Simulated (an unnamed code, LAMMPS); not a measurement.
# A ladder of settings on glassy 32SiO2-46B2O3-11MgO-11CaO (mol %) (137 atoms), part 3 of 3

One fixed geometry of glassy 32SiO2-46B2O3-11MgO-11CaO (mol %) (137 atoms) is solved on a ladder of settings. A setting counts as converged where the r.m.s. difference of forces stays under 1 % of the r.m.s. force.

unnamed code; Kohn-Sham DFT, PBE, PAW (set soft_2), plane waves.

The cell: 12 Si, 34 B, 4 Mg, 4 Ca and 83 O. The quench rate of 1000 K/ps is many orders above laboratory rates. The starting topology of bonds comes from the classical model. Only the Γ point is sampled in the main run, in a cell whose shortest periodic width is 11 Å.

So far. Step 9 (Dispersion D3(BJ)+ATM): Forces differ from the reference by 9.8 meV/Å r.m.s., 0.87 % of their size; the pressure by -1.7 GPa. Step 10 (Another try, on a changed input): The fault in the input: a lattice far too small (crystal.lattice = [[9.171472, 0.0, 0.0], [0.0, 9.171472, 0.0], [0.0, 0.0, 9.171472]]). The fix is to restore the lattice.

**12. What the reference run shows**

The comparisons rest on this run, so its electronic structure is set out here.

Length of the force by element:

```tsv
element	coordination	atoms	mean length of the force (eV/Å)	spread	least	most
B	all	34	2.33	0.871	0.734	4.47
Ca	all	4	1.10	0.377	0.721	1.72
Mg	all	4	1.42	0.388	0.849	1.94
O	all	83	1.37	0.707	0.299	3.33
Si	all	12	2.56	1.21	0.763	5.14
```

Intrinsic-atomic-orbital charges by element:

```tsv
element	coordination	atoms	mean charge (e)	spread	least	most
B	all	34	0.593	0.0439	0.492	0.661
Ca	all	4	1.80	0.0089	1.79	1.81
Mg	all	4	1.65	0.0152	1.63	1.67
O	all	83	-0.660	0.164	-1.20	-0.409
Si	all	12	1.73	0.0344	1.66	1.78
```

Density of states as counts of states in windows of 1 eV (from the Fermi level), total and the larger projections:

```tsv
from (eV)	to (eV)	total	O p	B p
-18	-17	1.5	0.0	0.2
-17	-14	0.0	0.0	0.0
-14	-13	1.9	1.3	0.2
-13	-12	10.7	7.4	0.5
-12	-11	24.7	17.1	1.8
-11	-10	30.7	21.3	4.1
-10	-9	40.4	28.6	6.5
-9	-8	40.0	28.6	7.1
-8	-7	39.5	29.7	6.0
-7	-6	48.3	39.1	4.9
-6	-5	65.5	57.0	3.9
-5	-4	83.2	76.9	2.3
-4	-3	74.2	70.6	1.2
-3	-2	34.4	32.9	0.5
-2	-1	4.5	4.3	0.1
-1	1	0.0	0.0	0.0
1	2	2.0	0.1	0.2
2	3	16.6	1.8	5.4
3	4	35.7	4.7	14.5
4	5	37.6	4.3	9.7
```

Between -26 and -18 eV lie 188 more states.

The stored curve holds about 688 of the 728 electrons; the rest, give or take the few that broadening carries across the Fermi level, lie in deeper levels below its range.

The levels nearest the highest filled one (over half full), pooled over k-points and spins:

```tsv
level less the highest filled one (eV)	occupation
-0.776	2
-0.718	2
-0.587	2
-0.496	2
-0.279	2
0	2
3.14	0
3.80	0
3.91	0
3.99	0
4.17	0
4.24	0
```

Valence density in the ab plane at fractional z = 0.259, with atoms of Si and B and Mg and O within 0.2 Å of it. It is the smooth field of the valence electrons, not physical close to the nuclei.

Ten steps, logarithmic in the rise over the least value, from '0' (0 e/Å³) to '9' (21 e/Å³), each cell a mean:
```
21000000000016872100001245433343
32100000000028983000001245422344
32211000000004541000001122211123
22222110000000000000111100000012
32222110000000000001232100001233
42111100000000000002343100002566
42123210000000000012332100002577
31355421122210001111121100001344
11355421123321123332001111000111
00123210123332356643112222111100
00000000011222357642112332222110
00000000012332234421001122232211
00011100135642101000000112222211
11111100247763100000000134432111
11100000135652000000001367641000
12100000012221000000001357631001
22210000111100000000000133320001
22110001233210000000000011100001
12111112345321123320000000000111
22233322344311245531000000012332
22345532222100245531000000024654
11245421111100022210000000124653
00012210001110000110000001123431
10000000000001110110000123322322
```
Columns run along a (11.5 Å), rows up along b (11.5 Å). Atoms in or near the plane, at fractional coordinates: Si at (0.65, 0.63), B at (0.40, 0.56), B at (0.88, 0.01), B at (0.04, 0.85), Mg at (0.45, 0.94), O at (0.52, 0.57), O at (0.79, 0.37), O at (0.35, 0.43), O at (0.96, 0.73).

ELF in the ab plane at fractional z = 0.259, with atoms of Si and B and Mg and O within 0.2 Å of it. It is the smooth field of the valence electrons, not physical close to the nuclei.

Ten even steps from '_' (0.00) to '@' (0.86), each cell a mean:
```
**::________________..__..--====..__________==%%@@@@@@++--%%@@%%
**--..__________________::==--==::__....____==%%@@@@%%----##%%%%
==::::::....::..__________::--::________......==##%%**....==**##
..__..----==++--______________________::====--....::..______::--
**::::--==++**--__________..::::____..**%%@@%%==..______--++####
@@++......::..______________________::##@@@@@@##--____==%%@@%%%%
@@==..--++==..____--==::____________::++%%%%##==..____--%%@@**##
##::++@@@@@@++__--%%%%##--..__..------::----::....____..--**%%@@
::..**@@@@@@++..==%%%%%%++::--**%%%%%%--::::..==--::______..::--
____::++**++..__--**####==::##@@##%%@@##....++####==....::..____
__________________..----__..%%@@####@@##----######++::--==::____
________::::..____::==##**--==##@@@@%%++....--==++==::--==::....
______..==++::__--%%@@%%@@**....==++==..______..::--::..::--::..
________::==....++@@##==%%%%--______________::++##%%@@**--::..__
__________..____--##%%%%@@##--____________..**@@@@**%%%%==______
==--::..__________::--====::______________..++@@@@##%%%%==____--
%%%%##==________..::::::..__________________..==##%%%%**::__::##
####++::______..==######++..____::..____________::====..____..==
====--::::::..--%%@@@@@@##::..**%%%%++..__..::......____..::..::
----**%%%%##++--##@@%%##==..==@@@@@@%%::__..--::____..++%%%%##**
++--##@@@@@@##==::----..____==@@@@@@**..____..______::%%@@%%@@@@
--..++@@@@@@##::....::::..____--++--..______________::##@@%%%%%%
____::**@@%%==____--++**==..________....______..::------**##++::
::____..::::______::++++::__..______________..++##%%##..__--==--
```
Columns run along a (11.5 Å), rows up along b (11.5 Å). Atoms in or near the plane, at fractional coordinates: Si at (0.65, 0.63), B at (0.40, 0.56), B at (0.88, 0.01), B at (0.04, 0.85), Mg at (0.45, 0.94), O at (0.52, 0.57), O at (0.79, 0.37), O at (0.35, 0.43), O at (0.96, 0.73).

Mean intrinsic-atomic-orbital charges: B +0.59, Ca +1.80, Mg +1.65, O -0.66, Si +1.73 e. The largest share in the top eV of filled states is O p (97 % of the projected weight), and in the lowest eV of empty states B p (43 % of the projected weight).

**13. Local order**

Bonds and neighbours are counted at the geometry of the runs.

Density 2.52 g/cm³, 11.00 Å³ an atom.

Pair distribution functions g(r), in bins of 0.2 Å:

```tsv
r (Å)	total	O-O	O-B	O-Si	O-Ca	O-Mg	B-B
1.30	1.59	0.00	5.30	0.00	0.00	0.00	0.00
1.50	2.04	0.00	6.27	1.46	0.00	0.00	0.00
1.70	1.01	0.00	0.08	9.36	0.00	0.00	0.00
1.90	0.07	0.00	0.00	0.00	0.00	1.93	0.00
2.10	0.13	0.00	0.04	0.00	0.00	3.27	0.00
2.30	0.87	1.72	0.04	0.00	4.02	2.31	0.00
2.50	1.11	2.46	0.17	0.00	2.33	0.28	0.80
2.70	1.18	1.68	0.26	0.08	1.54	0.50	3.68
2.90	0.90	1.06	0.43	0.59	0.21	0.66	0.52
3.10	0.92	0.95	1.06	0.49	0.58	0.94	0.44
3.30	1.10	0.83	1.46	1.36	0.66	0.50	1.32
3.50	1.09	0.85	1.49	1.37	0.58	0.58	0.77
3.70	1.07	0.63	1.69	1.19	1.04	0.39	0.76
3.90	1.21	0.74	1.54	2.22	1.42	1.44	0.62
4.10	0.96	0.70	1.05	1.22	1.18	1.73	1.17
4.30	0.92	0.93	0.85	0.92	0.97	1.56	1.24
4.50	1.02	1.25	0.60	0.86	1.87	1.33	1.23
4.70	1.03	1.48	0.76	0.49	0.90	0.81	1.32
4.90	0.96	1.26	0.75	0.70	0.75	0.45	1.12
5.10	0.95	1.02	0.95	0.88	0.76	0.70	0.76
5.30	0.96	1.01	0.88	0.90	0.70	0.83	0.92
5.50	0.98	0.81	1.17	0.95	1.13	0.83	0.96
```

A closer look about O62, whose charge lies farthest from its element's mean: 8 atoms, nearest first, numbered in the order of the input, with positions taken from that point.

```tsv
atom	x	y	z	distance (Å)	intrinsic-atomic-orbital charge (e)	Fx	Fy	Fz (eV/Å)
O62	0.00	0.00	0.00	0.00	-1.20	1.53	0.50	0.41
Si6	-0.79	-1.07	-0.91	1.62	1.70	-0.40	0.72	-0.63
Mg50	-0.05	1.44	1.30	1.94	1.64	-0.72	-0.81	-0.87
Ca54	2.36	0.51	-0.52	2.47	1.80	-0.78	0.66	-0.31
O134	-2.14	-0.27	-1.46	2.60	-0.70	0.75	-1.25	-0.14
O78	-0.85	-2.51	-0.15	2.65	-0.69	-0.50	-0.33	0.05
O135	0.17	-1.38	-2.28	2.67	-0.68	-0.16	0.12	-0.53
O89	1.36	2.57	0.14	2.91	-0.98	-0.57	-0.14	0.68
```

**14. Summary of results**

```yaml
free_energy_per_atom: -548.2649 eV/atom
pressure: -2.471 GPa
r_m_s_force_component: 1.122 eV/Å
spacing_of_highest_filled_and_lowest_empty_level: 3.136 eV
wall_time_of_the_8_dft_runs: 11 min
```

Tightening the reference moves its forces by 0.089 % with a cutoff of 600 eV and 0.19 % with the k-mesh 2×2×2, within the tolerance. Of the other numerical variants, support functions low (0.10 %) stays within 1 % of the reference; cutoff 250 eV (20 %) lies over 1 %. Among the changes of functional, dispersion, potentials or spin set against this reference, functional PBEsol moves the forces most, by 53 meV/Å r.m.s. (4.7 %). At 137 atoms the run with support functions low takes roughly 5.8 times the time of plane waves (whose run also made extra analyses, so the like-for-like ratio is larger), in 13 SCF cycles against 10. Differences between support functions and plane waves include what basis error the plane-wave run still has.

Filled and empty levels are parted by 3.14 eV (at Γ alone); a semilocal functional tends to put such gaps too low. In a disordered cell it changes from sample to sample, and tail or defect levels can set it.

**Limits.** The force components of 1.1 eV/Å r.m.s. reflect the temperature of the frame as well as the gap between the generating potential and DFT. The pressure of -2.5 GPa is that of one thermal frame, in which the classical model's bond lengths enter as well as the volume, without the kinetic term.

Wall times in the study that this comes from, which may hold more runs than are used here (Ca4Mg4Si12B34O83, 137 atoms), on shared hosts:

| program | run | level | k-mesh | cutoff | hardware | wall time |
| --- | --- | --- | --- | --- | --- | --- |
| unnamed code | SCF and DOS | PBE | 1×1×1 | 420 eV | 4 threads of Arm Neoverse V2 | 32 s |
| unnamed code | SCF and DOS | PBEsol | 1×1×1 | 420 eV | 4 threads of Arm Neoverse V2 | 31 s |
| unnamed code | SCF and DOS | PBE | 2×2×2 | 420 eV | 4 threads of Arm Neoverse V2 | 5.1 min |
| unnamed code | SCF and DOS | PBE, low-accuracy support functions | 1×1×1 | 420 eV | 4 threads of Arm Neoverse V2 | 3 min |
| unnamed code | SCF and DOS (altered settings) | PBE | 1×1×1 | 250 eV | 4 threads of Arm Neoverse V2 | 18 s |
| unnamed code | SCF and DOS | PBE | 1×1×1 | 600 eV | 4 threads of Arm Neoverse V2 | 47 s |
| unnamed code | SCF and DOS | PBE+D3(BJ) | 1×1×1 | 420 eV | 4 threads of Arm Neoverse V2 | 34 s |
| unnamed code | SCF (altered settings) | PBE | 1×1×1 | 420 eV | 4 threads of Arm Neoverse V2 | 13 s |

[Logs are printed without paths, hosts, clocks, repeated set-up lines and the standing remarks that a program may print on its own settings, such as how far it seeks lower states.]

[Hosts, paths, dates, database ids (printed as entryN), source tags and the programs' standing remarks are cut or masked in the printed files.]
